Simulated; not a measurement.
# Dielectric response of CaO (110) films, part 2 of 3

Aim: the electronic and static ε of rocksalt CaO (110) from films of several thicknesses in a field.

Plane-wave DFT, PBE, built-in PAW (the session's first sound run).

So far. Step 9 (Response with the atoms relaxed, 10 atoms, units 5): The induced dipole is that of a conductor 9.37 Å thick. Step 10 (Relaxation, 16 atoms, units 8): The gap is 2.24 eV, with the valence edge 3.64 eV and the conduction edge 1.40 eV under the upper vacuum level.

### Step 11. Single point on the relaxed film, 16 atoms, units 8

input.yaml reads:

```yaml
crystal:
  lattice:
    - [3.40118362, 0.0, 0.0]
    - [0.0, 4.81, 0.0]
    - [0.0, 0.0, 29.9041426613]
  atoms:
    - { symbol: Ca, position: [0.5, 0.5, 0.3033380383] }
    - { symbol: O, position: [0.5, 0.0, 0.3044005658] }
    - { symbol: Ca, position: [0.0, 0.0, 0.3544395246] }
    - { symbol: O, position: [0.0, 0.5, 0.3537339441] }
    - { symbol: Ca, position: [0.5, 0.5, 0.4149780276] }
    - { symbol: O, position: [0.5, 0.0, 0.4156829907] }
    - { symbol: Ca, position: [0.0, 0.0, 0.4708656497] }
    - { symbol: O, position: [0.0, 0.5, 0.4702612847] }
    - { symbol: Ca, position: [0.5, 0.5, 0.5291343532] }
    - { symbol: O, position: [0.5, 0.0, 0.5297387193] }
    - { symbol: Ca, position: [0.0, 0.0, 0.5850219754] }
    - { symbol: O, position: [0.0, 0.5, 0.5843170051] }
    - { symbol: Ca, position: [0.5, 0.5, 0.6455604753] }
    - { symbol: O, position: [0.5, 0.0, 0.6462660527] }
    - { symbol: Ca, position: [0.0, 0.0, 0.6966619621] }
    - { symbol: O, position: [0.0, 0.5, 0.6955994313] }
kpoints:
  mp_grid: { grid: [8, 6, 1] }
hamiltonian:
  xc: pbe
scf:
  occupations: { method: fixed }
  convergence: { dr2_threshold: 1.0e-09 }
efield:
  axis: 3
  dipole_correction: true
  ramp_position: 0.97
  ramp_width: 0.06
output:
  eigenvalues: true
  write_potential: true
  write_density: true
  volumetric_format: npy
  elf: true
```

The run is started by

```sh
$ dft run input.yaml --threads 8 --pin off --max-ram 12288MiB --backend cpu --events-out ev --progress --plain --runs-dir out
```

Run time: 13 s. Hardware: 8 threads of Arm Neoverse V2, shared host; peak memory 2 GiB; 1.7 min of CPU time.

The gap is 2.24 eV, with the valence edge 3.64 eV and the conduction edge 1.40 eV under the upper vacuum level.

### Step 12. Atoms held, 16 atoms, units 8, field 0.05 V/Å

Edit input.yaml of step 11 so:

```diff
@@ -28,3 +28,3 @@
   occupations: { method: fixed }
-  convergence: { dr2_threshold: 1.0e-09 }
+  convergence: { dr2_threshold: 1.0e-10 }
 efield:
@@ -34,4 +34,4 @@
   ramp_width: 0.06
+  amplitude: 0.05
 output:
-  eigenvalues: true
   write_potential: true
@@ -39,2 +39 @@
   volumetric_format: npy
-  elf: true
```

It took 16 s on 8 threads; peak memory 2 GiB.

The dipole is 0.0507 e·Å, and the gap on the mesh 2.054 eV.

### Step 13. Single point, 16 atoms, units 8, field -0.05 V/Å

Edit input.yaml of step 12 so:

```diff
@@ -34,3 +34,3 @@
   ramp_width: 0.06
-  amplitude: 0.05
+  amplitude: -0.05
 output:
```

Elapsed: 16 s, on 8 threads; peak memory 2 GiB.

The dipole is -0.0507 e·Å, and the gap on the mesh 2.054 eV.

### Step 14. Response with the atoms held, 16 atoms, units 8

This step: plane-wave DFT, PBE, built-in PAW; response to a field along the normal, atoms held.

Local field over the applied field, running mean. From the potentials at -0.05 and 0.05 V/Å; running mean over 1.701 Å, taken twice. Local field over applied field against z:

z (Å), local field over applied field and a bar from the least value:
```
        5      0.989 ##############################
        6      0.948 ############################
        7      0.801 #######################
        8      0.505 ############
        9      0.239 ##
       10      0.192 
       11      0.266 ###
       12      0.280 ###
       13      0.249 ##
       14      0.258 ###
       15      0.274 ###
       16      0.256 ###
       17      0.251 ##
       18      0.283 ####
       19      0.260 ###
       20      0.188 
       21      0.256 ###
       22      0.536 #############
       23      0.822 ########################
       24      0.954 #############################
       25      0.991 ##############################
```

The induced dipole is that of a conductor 11.21 Å thick.

### Step 15. Relaxing the film, 24 atoms, units 12

This step: plane-wave DFT, PBE, built-in PAW.

System of this step: CaO (110), 12 units. The cell holds 24 atoms: 12 Ca and 12 O. Cell: a = 3.401 Å, b = 4.810 Å, c = 36.707 Å, α = 90.0°, β = 90.0°, γ = 90.0°. It derives from CaO (rocksalt CaO). Vacuum lies along c.

input.yaml reads:

```yaml
crystal:
  lattice:
    - [3.40118362, 0.0, 0.0]
    - [0.0, 4.81, 0.0]
    - [0.0, 0.0, 36.7065098963]
  atoms:
    - { symbol: Ca, position: [0.5, 0.5, 0.2451881158] }
    - { symbol: O, position: [0.5, 0.0, 0.2451881158] }
    - { symbol: Ca, position: [0.0, 0.0, 0.2915175493] }
    - { symbol: O, position: [0.0, 0.5, 0.2915175493] }
    - { symbol: Ca, position: [0.5, 0.5, 0.3378469828] }
    - { symbol: O, position: [0.5, 0.0, 0.3378469828] }
    - { symbol: Ca, position: [0.0, 0.0, 0.3841764163] }
    - { symbol: O, position: [0.0, 0.5, 0.3841764163] }
    - { symbol: Ca, position: [0.5, 0.5, 0.4305058498] }
    - { symbol: O, position: [0.5, 0.0, 0.4305058498] }
    - { symbol: Ca, position: [0.0, 0.0, 0.4768352833] }
    - { symbol: O, position: [0.0, 0.5, 0.4768352833] }
    - { symbol: Ca, position: [0.5, 0.5, 0.5231647167] }
    - { symbol: O, position: [0.5, 0.0, 0.5231647167] }
    - { symbol: Ca, position: [0.0, 0.0, 0.5694941502] }
    - { symbol: O, position: [0.0, 0.5, 0.5694941502] }
    - { symbol: Ca, position: [0.5, 0.5, 0.6158235837] }
    - { symbol: O, position: [0.5, 0.0, 0.6158235837] }
    - { symbol: Ca, position: [0.0, 0.0, 0.6621530172] }
    - { symbol: O, position: [0.0, 0.5, 0.6621530172] }
    - { symbol: Ca, position: [0.5, 0.5, 0.7084824507] }
    - { symbol: O, position: [0.5, 0.0, 0.7084824507] }
    - { symbol: Ca, position: [0.0, 0.0, 0.7548118842] }
    - { symbol: O, position: [0.0, 0.5, 0.7548118842] }
kpoints:
  mp_grid: { grid: [8, 6, 1] }
hamiltonian:
  xc: pbe
scf:
  occupations: { method: fixed }
  convergence: { dr2_threshold: 1.0e-09 }
efield:
  axis: 3
  dipole_correction: true
  ramp_position: 0.97
  ramp_width: 0.06
relax:
  f_tol: 0.003
  max_steps: 100
output:
  write_potential: true
  write_density: true
  volumetric_format: npy
```

The job ended after 1.8 min (8 threads; peak memory 3.1 GiB).

Step by step:

```
step  energy less that of the first step (eV)  largest force component (eV/Å)
   1                                   0.0000                          0.9675
   2                                  -0.2808                          0.3912
   3                                  -0.3174                          0.2306
   4                                  -0.3326                          0.0448
   5                                  -0.3335                          0.0162
   6                                  -0.3336                          0.0016
```

The run keeps the 4 symmetry operations that it works with, so distortions that break them were not tested.

The atoms that moved most (Å):

```
atom     dx     dy      dz  length
 O22  0.000  0.000   0.142   0.142
  O4  0.000  0.000  -0.142   0.142
 Ca3  0.000  0.000  -0.123   0.123
Ca21  0.000  0.000   0.123   0.123
  O2  0.000  0.000   0.079   0.079
 O24  0.000  0.000  -0.079   0.079
  O8  0.000  0.000  -0.052   0.052
 O18  0.000  0.000   0.052   0.052
```

Running mean over 1.701 Å of the planar mean; the ramp of the sawtooth is left out. Electron's electrostatic potential energy less the highest filled level against z:

z (Å), electron's electrostatic potential energy less the highest filled level (eV) and a bar from the least value:
```
        4       3.64 ##############################
        5       3.64 ##############################
        6       3.62 ##############################
        7       3.45 #############################
        8       0.92 #####################
        9      -4.15 ####
       10      -5.46 
       11      -4.03 #####
       12      -4.07 #####
       13      -4.60 ###
       14      -4.43 ####
       15      -4.23 ####
       16      -4.41 ####
       17      -4.42 ####
       18      -4.34 ####
       19      -4.39 ####
       20      -4.42 ####
       21      -4.40 ####
       22      -4.24 ####
       23      -4.52 ###
       24      -4.50 ###
       25      -3.77 ######
       26      -4.40 ####
       27      -5.50 
       28      -3.29 #######
       29       2.37 ##########################
       30       3.55 ##############################
       31       3.63 ##############################
       32       3.64 ##############################
       33       3.64 ##############################
```

The relaxation took 6 steps and lowered the energy by 0.33 eV; the largest force on the free atoms ends at 0.0016 eV/Å.

The gap is 2.25 eV, with the valence edge 3.64 eV and the conduction edge 1.40 eV under the upper vacuum level.

### Step 16. Side by side

Times are for 8 threads of Arm Neoverse V2, shared host. Results by setting:

```
no.  units  gap by band count (eV)  ionisation energy, upper face (eV)  electron affinity, upper face (eV)     time  memory (GiB)
  1      5                   2.008                               3.520                               1.513     22 s           1.2
  2      8                   2.237                               3.639                               1.402     47 s           1.9
  3     12                   2.249                               3.644                               1.396  1.8 min           3.1
```

The valence density, planar mean (5) oscillates, so the rows of the table below give means over windows of 1.65 Å about each position, cut where the curve ends. Its maxima inside the range that stand out by 2 % of the span (Å: e/Å³): 9.1: 0.943, 10.6: 0.950, 12.4: 0.942, 14.2: 0.950, 15.7: 0.943. Its minima: 9.9: 0.342, 11.6: 0.213, 13.2: 0.213, 14.9: 0.342.

The runs together. Valence density, planar mean against z; means over each step:

```
z (Å)  5 (e/Å³)  8 (e/Å³)  12 (e/Å³)
 4.12    7.7e-6    7.6e-6     7.9e-6
 5.77    3.0e-4    3.1e-4     3.2e-4
 7.42    0.0215    0.0233     0.0253
 9.07     0.579     0.585      0.589
10.72     0.590     0.586      0.581
12.37     0.576     0.581      0.579
14.02     0.585     0.588      0.585
15.67     0.586     0.581      0.582
17.32    0.0262     0.588      0.583
18.97    3.4e-4     0.562      0.577
20.62    8.7e-6     0.614      0.578
22.27         0    0.0493      0.570
23.92         0    5.1e-4      0.589
```

### Step 17. Single point on the relaxed film, 24 atoms, units 12

input.yaml reads:

```yaml
crystal:
  lattice:
    - [3.40118362, 0.0, 0.0]
    - [0.0, 4.81, 0.0]
    - [0.0, 0.0, 36.7065098963]
  atoms:
    - { symbol: Ca, position: [0.5, 0.5, 0.2465139747] }
    - { symbol: O, position: [0.5, 0.0, 0.2473384236] }
    - { symbol: Ca, position: [0.0, 0.0, 0.288154392] }
    - { symbol: O, position: [0.0, 0.5, 0.2876358031] }
    - { symbol: Ca, position: [0.5, 0.5, 0.3374125571] }
    - { symbol: O, position: [0.5, 0.0, 0.3378890359] }
    - { symbol: Ca, position: [0.0, 0.0, 0.3830994973] }
    - { symbol: O, position: [0.0, 0.5, 0.38276652] }
    - { symbol: Ca, position: [0.5, 0.5, 0.4301516928] }
    - { symbol: O, position: [0.5, 0.0, 0.4303881043] }
    - { symbol: Ca, position: [0.0, 0.0, 0.4766227629] }
    - { symbol: O, position: [0.0, 0.5, 0.4764349011] }
    - { symbol: Ca, position: [0.5, 0.5, 0.5233772375] }
    - { symbol: O, position: [0.5, 0.0, 0.5235651043] }
    - { symbol: Ca, position: [0.0, 0.0, 0.5698483071] }
    - { symbol: O, position: [0.0, 0.5, 0.5696118984] }
    - { symbol: Ca, position: [0.5, 0.5, 0.6169005006] }
    - { symbol: O, position: [0.5, 0.0, 0.6172334783] }
    - { symbol: Ca, position: [0.0, 0.0, 0.6625874408] }
    - { symbol: O, position: [0.0, 0.5, 0.6621109617] }
    - { symbol: Ca, position: [0.5, 0.5, 0.7118456075] }
    - { symbol: O, position: [0.5, 0.0, 0.712364197] }
    - { symbol: Ca, position: [0.0, 0.0, 0.7534860249] }
    - { symbol: O, position: [0.0, 0.5, 0.7526615771] }
kpoints:
  mp_grid: { grid: [8, 6, 1] }
hamiltonian:
  xc: pbe
scf:
  occupations: { method: fixed }
  convergence: { dr2_threshold: 1.0e-09 }
efield:
  axis: 3
  dipole_correction: true
  ramp_position: 0.97
  ramp_width: 0.06
output:
  eigenvalues: true
  dos: { projected: true, e_range: [-7, 7] }
  write_potential: true
  write_density: true
  volumetric_format: npy
checkpoint:
  write: end12.run
  compress: false
  write_wavefunctions: false
```

It took 32 s on 8 threads; peak memory 3.4 GiB.

Running mean over 1.701 Å of the planar mean; the ramp of the sawtooth is left out. Table of electron's electrostatic potential energy less the highest filled level by z:

```
z (Å)  electron's electrostatic potential energy less the highest filled level (eV)
    4                                                                          3.64
    5                                                                          3.64
    6                                                                          3.63
    7                                                                          3.45
    8                                                                         0.920
    9                                                                         -4.15
   10                                                                         -5.46
   11                                                                         -4.03
   12                                                                         -4.07
   13                                                                         -4.60
   14                                                                         -4.43
   15                                                                         -4.23
   16                                                                         -4.41
   17                                                                         -4.42
   18                                                                         -4.34
   19                                                                         -4.39
   20                                                                         -4.42
   21                                                                         -4.40
   22                                                                         -4.24
   23                                                                         -4.52
   24                                                                         -4.50
   25                                                                         -3.77
   26                                                                         -4.40
   27                                                                         -5.50
   28                                                                         -3.29
   29                                                                          2.37
   30                                                                          3.55
   31                                                                          3.63
   32                                                                          3.64
   33                                                                          3.64
```

The gap is 2.25 eV, with the valence edge 3.64 eV and the conduction edge 1.40 eV under the upper vacuum level.

### Step 18. Single point, 24 atoms, units 12, field 0.05 V/Å

Edit input.yaml of step 17 so:

```diff
@@ -36,3 +36,3 @@
   occupations: { method: fixed }
-  convergence: { dr2_threshold: 1.0e-09 }
+  convergence: { dr2_threshold: 1.0e-10 }
 efield:
@@ -42,5 +42,4 @@
   ramp_width: 0.06
+  amplitude: 0.05
 output:
-  eigenvalues: true
-  dos: { projected: true, e_range: [-7, 7] }
   write_potential: true
@@ -48,5 +47 @@
   volumetric_format: npy
-checkpoint:
-  write: end12.run
-  compress: false
-  write_wavefunctions: false
```

The job ended after 38 s (8 threads; peak memory 3.4 GiB).

The dipole is 0.0735 e·Å, and the gap on the mesh 1.960 eV.

### Step 19. Atoms held, 24 atoms, units 12, field -0.05 V/Å

Edit input.yaml of step 18 so:

```diff
@@ -42,3 +42,3 @@
   ramp_width: 0.06
-  amplitude: 0.05
+  amplitude: -0.05
 output:
```

Wall time 37 s (8 threads); peak memory 3.4 GiB; 4.9 min of CPU time.

The dipole is -0.0735 e·Å, and the gap on the mesh 1.960 eV.

### Step 20. Response with the atoms held, 24 atoms, units 12

This step: plane-wave DFT, PBE, built-in PAW; response to a field along the normal, atoms held.

Local field over the applied field, running mean. From the potentials at -0.05 and 0.05 V/Å; running mean over 1.701 Å, taken twice. The local field over applied field by z:

```
z (Å)  local field over applied field
    5                           0.989
    6                           0.946
    7                           0.795
    8                           0.497
    9                           0.236
   10                           0.193
   11                           0.267
   12                           0.279
   13                           0.251
   14                           0.257
   15                           0.269
   16                           0.263
   17                           0.260
   18                           0.265
   19                           0.264
   20                           0.260
   21                           0.266
   22                           0.268
   23                           0.253
   24                           0.258
   25                           0.285
   26                           0.246
   27                           0.184
   28                           0.292
   29                           0.593
   30                           0.856
   31                           0.965
   32                           0.993
```

The induced dipole is that of a conductor 16.25 Å thick.

### Step 21. Relaxing in the field, 24 atoms, units 12, field 0.05 V/Å

This step: plane-wave DFT, PBE, built-in PAW.

The same pair of relaxations in the field for this thickness.

Edit input.yaml of step 19 so:

```diff
@@ -42,3 +42,6 @@
   ramp_width: 0.06
-  amplitude: -0.05
+  amplitude: 0.05
+relax:
+  f_tol: 0.0006
+  max_steps: 70
 output:
```

The job ended after 92 s (8 threads; peak memory 3.1 GiB; 12 min of CPU time).

Hardly anything moved in the relaxation; the energy changed by under 0.2 meV an atom.

The relaxation took 5 steps and lowered the energy by 4.8e-4 eV; the largest force on the free atoms ends at 3.0e-4 eV/Å.

The dipole is 0.0925 e·Å, and the gap on the mesh 2.155 eV.

### Step 22. Relaxing in the field, 24 atoms, units 12, field -0.05 V/Å

Edit input.yaml of step 21 so:

```diff
@@ -42,3 +42,3 @@
   ramp_width: 0.06
-  amplitude: 0.05
+  amplitude: -0.05
 relax:
```

It took 78 s on 8 threads; peak memory 3.1 GiB; 10 min of CPU time.

No atom moved by 0.005 Å in the relaxation.

The relaxation took 4 steps and lowered the energy by 4.8e-4 eV; the largest force on the free atoms ends at 5.4e-4 eV/Å.

The dipole is -0.0924 e·Å, and the gap on the mesh 2.154 eV.

### Step 23. Response with the atoms relaxed, 24 atoms, units 12

This step: plane-wave DFT, PBE, built-in PAW; response to a field along the normal, atoms relaxed.

This step gave:

| Quantity | Value |
| --- | --- |
| equivalent conductor thickness p/(ε₀AE) | 20.45 Å |
| inner field over outer field | 0.07141 |
| local ε in the middle | 14.00 |

Local field over the applied field, running mean. From the potentials at -0.05 and 0.05 V/Å; running mean over 1.701 Å, taken twice. Table of local field over applied field by z:

z (Å), local field over applied field and a bar from the least value:
```
        5      0.990 ##############################
        6      0.953 #############################
        7      0.799 ########################
        8      0.361 ############
        9     -0.043 
       10      0.027 ##
       11      0.169 ######
       12      0.054 ###
       13      0.001 #
       14      0.089 ####
       15      0.083 ####
       16      0.040 ###
       17      0.054 ###
       18      0.072 ###
       19      0.069 ###
       20      0.044 ###
       21      0.045 ###
       22      0.098 ####
       23      0.072 ###
       24     -0.001 #
       25      0.099 ####
       26      0.149 ######
       27     -0.048 
       28      0.024 ##
       29      0.512 ################
       30      0.873 ###########################
       31      0.970 #############################
       32      0.994 ##############################
```

The induced dipole is that of a conductor 20.45 Å thick.

[end of part 2 of 3]

[Logs are printed without paths, hosts, clocks, repeated set-up lines and the standing remarks that a program may print on its own settings, such as how far it seeks lower states.]

[Hosts, paths, dates, database ids (printed as entryN), source tags and the programs' standing remarks are cut or masked in the printed files.]

[Maps of the electrostatic potential energy from the program leave out the sawtooth potential of an applied field or a dipole correction, so their vacuum need not be flat; planar profiles and work functions include it.]
